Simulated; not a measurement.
# One crystal, many levels of theory: PtSSe/PtSSe (1T bilayer), part 2 of 2

Aim: the gap of PtSSe/PtSSe (1T bilayer) at several levels of theory on one structure, with the time that each takes.

Density functionals, hybrids and G0W0, plane waves, PAW. Known limits of the many-body steps: finite bands, screening cutoff and k mesh; no spin-orbit coupling in G0W0; no spin polarisation.

So far. Step 4 (HSE06 on the 6×6×1 mesh): Over mesh and listed points the gap is 1.122 eV, from k = (0.067, 0.067, 0.000) to k = (0.267, 0.267, 0.000). The least direct gap found is 1.806 eV, at k = (0.000, 0.167, 0.000). On the 6×6×1 mesh alone the same run gives 1.435 eV, so that mesh misses an edge of HSE06: 1.435 − 1.122 = +0.313 eV. HSE06 against PBEsol: 1.122 − 0.487 = +0.635 eV, with the same mesh, files and cutoff, and both edges at the same k points. The program's warnings for this run: metallic iterate.

In doubt: masses and optical values from hybrid runs of this build are listed as unsure, which bears on the screening that GW takes from such a start.

## 6. G0W0@HSE06, 6×6×1 mesh, 292 empty bands, screening to 45 eV, PAW set soft_1 files

This step: G0W0 on HSE06, plane waves, PAW; PAW set soft_1.

File input.yaml:

```yaml
crystal:
  lattice:
    - [3.5939179393, 0.0, 0.0]
    - [-1.7969589697, 3.1124242346, 0.0]
    - [0.0, 0.0, 38.1]
  atoms:
    - { symbol: Pt, position: [0.0, 0.0, 0.4376916655] }
    - { symbol: S, position: [0.3333333333, 0.6666666667, 0.469094015] }
    - { symbol: Se, position: [0.6666666667, 0.3333333333, 0.4024793066] }
    - { symbol: Pt, position: [0.6666666667, 0.3333333333, 0.5623057712] }
    - { symbol: S, position: [0.0, 0.0, 0.5311928772] }
    - { symbol: Se, position: [0.3333333333, 0.6666666667, 0.5975206934] }
  periodic: [true, true, false]
kpoints:
  mp_grid: { grid: [6, 6, 1] }
hamiltonian:
  xc: hse06
  pseudopotentials: { kind: paw, paw: { folder: soft_1 } }
scf:
  occupations: { method: fixed }
gw:
  n_empty_bands: 292
  ecut_chi: 45
  qp_bands: [v2, c2]
  qp_kpoints: band_edges
  screening: { model: contour_deformation }
```

Command:

```bash
dft run input.yaml --threads 8 --pin off --max-ram 17510MiB --backend cpu --events-out ev --progress --plain --runs-dir out
```

Numbers of over 12 decimals in the logs are rounded to 6 here.

What it wrote:

```text
[...]
Crystal: 6 atoms, lattice volume = 426.179 Å³
Basis set: ecut = 420 eV, 8191 PW (Γ)
Bands: 48, of which v1, the nominal top of the filled ones, is band 40 counted from 1 (39 counted from 0)
Symmetry: 6 space group operations
[...]
k-points: 7 of 36 (time reversal used)
[...]
1    41     -3.6001   -16.0424    -2.4773   -19.2412  0.7695    -2.8662    -2.8787  root
     1    42     -3.2772   -16.0186    -2.5594   -19.3188  0.7662    -2.5219    -2.5364  root
[...]
6    39     -7.2924   -23.9395     3.1444   -21.3444  0.7455    -6.7505    -6.7430  root
     6    40     -7.0457   -23.9295     3.1103   -21.3867  0.7459    -6.4855    -6.4782  root
     6    41     -3.9704   -16.2262    -2.7060   -19.6503  0.7663    -3.2396    -3.2523  root
     6    42     -3.6350   -15.8095    -2.7669   -19.2878  0.7635    -2.9105    -2.9236  root
[key lines of the parts left out:]
Free energy (F): -37802.071067 eV
Fermi energy:    -5.405710 eV
```

Run time: 6.7 min. Hardware: 8 threads of Arm Neoverse V1, shared host; peak memory 11 GiB.

Numbers from this step:

```
bands summed                                    : 332
plane waves in the screening matrix             : 239
G0W0 gap over the corrected points              : 1.727 eV
k of the valence top                            : 0, 0.1667, 0
k of the conduction bottom                      : 0.3333, 0.3333, 0
starting gap on the mesh                        : 1.435 eV
Z at the valence top                            : 0.7648
Z at the conduction bottom                      : 0.7663
least direct G0W0 gap over the corrected points : 2.101 eV
```

Over 6 of 7 irreducible mesh points the G0W0 gap is 1.727 eV, from k = (0.000, 0.167, 0.000) to k = (0.333, 0.333, 0.000). The HSE06 gap of this run on the mesh is 1.435 eV. The two states that bound the G0W0 gap lie that far apart at the start, so the correction of the gap is 1.727 − 1.435 = +0.292 eV. G0W0@HSE06 against G0W0@PBEsol with 668 bands: 1.727 − 1.368 = +0.359 eV. The runs also differ in empty bands (628 and 292) and screening cutoff (eV) (75.0 and 45), so how much of this comes from the start alone is not known. The program's warnings for this run: metallic iterate.

## 7. All levels together

Each gap is the least one over the points named; times are wall times on shared hosts, not benchmarks. A G0W0 time includes the run's own self-consistent start. Runs with listed points see these and the mesh alone, so an edge that moves elsewhere is missed. Rows marked * are further runs, not shown as steps, whose inputs differ from the G0W0 step on the same start in the columns given; solver thresholds can differ too.

```tsv
level	mesh	files, cutoff	bands summed, screening	points	gap (eV)	valence top	conduction bottom	least direct gap (eV)	time
PBEsol	6×6×1	soft_1 PAW, 420 eV	-	mesh and path	0.487	(0.067, 0.067, 0.000)	(0.267, 0.267, 0.000)	1.182	7.8 s
PBEsol+SOC	6×6×1	soft_1 PAW, 420 eV	-	mesh and listed points	0.452	(0.067, 0.067, 0.000)	(0.267, 0.267, 0.000)	1.014	33 s
HSE06	6×6×1	soft_1 PAW, 420 eV	-	mesh and listed points	1.122	(0.067, 0.067, 0.000)	(0.267, 0.267, 0.000)	1.806	2.3 min
G0W0@PBEsol*	6×6×1	soft_1 PAW, 420 eV	294, 41 eV	6 of 7 irreducible mesh points	1.291	(0.000, 0.167, 0.000)	(0.333, 0.333, 0.000)	1.677	97 s
G0W0@PBEsol	6×6×1	soft_1 PAW, 420 eV	668, 75 eV	6 of 7 irreducible mesh points	1.368	(0.000, 0.167, 0.000)	(0.333, 0.333, 0.000)	1.732	10 min
G0W0@HSE06	6×6×1	soft_1 PAW, 420 eV	332, 45 eV	6 of 7 irreducible mesh points	1.727	(0.000, 0.167, 0.000)	(0.333, 0.333, 0.000)	2.101	6.7 min
```

## 8. What came out

```yaml
pbesol_over_mesh_and_path: 0.487 eV
pbesol_soc_over_mesh_and_listed_points: 0.452 eV
hse06_over_mesh_and_listed_points: 1.122 eV
g0w0_pbesol_668_bands_6x6x1_over_6_of_7_irreducible_mesh_points: 1.368 eV
g0w0_hse06_over_6_of_7_irreducible_mesh_points: 1.727 eV
known_limits: finite bands, screening cutoff and k mesh; no spin-orbit coupling in G0W0; no spin polarisation
```

In words: The rows run from 0.452 eV (PBEsol+SOC) to 1.727 eV (G0W0@HSE06). They differ in bands and screening cutoff of G0W0 and the points over which the gap was sought as well as in level, so only pairs that share these are like for like. PBEsol+SOC against PBEsol: 0.452 − 0.487 = −0.035 eV, with the same mesh, set of files (read in its fully relativistic form for the spin-orbit run) and cutoff, and both edges at the same k points. The spin-orbit run sees mesh and listed points alone, so its gap is an upper bound: the coupling can move an edge off these points, the more so as this crystal has no centre of inversion, and the change over the zone, its sign included where it is small, is not known. HSE06 against PBEsol: 1.122 − 0.487 = +0.635 eV, with the same mesh, files and cutoff, and both edges at the same k points. G0W0@PBEsol (668 bands, 6×6×1) moves the gap of its own start on the mesh by 1.368 − 0.773 = +0.595 eV, between the same two levels. Over mesh and path, PBEsol puts the valence top at k = (0.067, 0.067, 0.000) and conduction bottom at k = (0.267, 0.267, 0.000), where no G0W0 correction was computed. The G0W0 gap over the whole zone is therefore not known from this run; at its settings it can only be equal to or under the 1.368 eV found, and no correction is carried over from another point. For the start itself the gap is 0.487 eV over mesh and path and 0.773 eV on the mesh of the G0W0 run. G0W0@HSE06 moves the gap of its own start on the mesh by 1.727 − 1.435 = +0.292 eV, between the same two levels. Over mesh and listed points, HSE06 puts the valence top at k = (0.067, 0.067, 0.000) and conduction bottom at k = (0.267, 0.267, 0.000), where no G0W0 correction was computed. The G0W0 gap over the whole zone is therefore not known from this run; at its settings it can only be equal to or under the 1.727 eV found, and no correction is carried over from another point. For the start itself the gap is 1.122 eV over mesh and listed points and 1.435 eV on the mesh of the G0W0 run. What spin-orbit coupling does to the G0W0 levels was not computed, so no sum with the G0W0 gap is formed. For G0W0@PBEsol: from 294 bands and 41 eV to 668 bands and 75 eV the gap moves by 1.368 − 1.291 = +0.077 eV; bands and screening cutoff rise together, so their parts are not told apart. Two runs can't test a law of convergence, so the limit is not known. The other G0W0 rows are shown at one basis each (332 bands), so their distance from the limit is not known here. For G0W0@HSE06: the program's warnings for this run: metallic iterate. The G0W0 runs are scalar-relativistic. The runs have no spin polarisation, and the cell holds Pt; whether a magnetic state lies lower is not shown here. Where d states form a band edge, one-shot GW is known to depend on its start; the orbital character of the edges was not analysed here. No pair of G0W0 runs that differ in the mesh alone is shown (6×6×1 is a supercell whose nearest images lie 22 Å apart), so the error from the mesh is not known here. G0W0 is shown with one set of atomic data (soft_1 PAW), so the error from the files is not known here.

[Paths, hosts, dates, memory and timing lines, banners, echoed tables and standing remarks are left out of the program output.]

[Logs are printed without paths, hosts, clocks, repeated set-up lines and the standing remarks that a program may print on its own settings, such as how far it seeks lower states.]

[Runs of the session that timed out or met a known fault of the program may be left out.]

[Cells called generated may have been cut or substituted from an entry of the Crystallography Open Database or the Materials Project.]

[Hosts, paths, dates, database ids (printed as entryN), source tags and the programs' standing remarks are cut or masked in the printed files.]
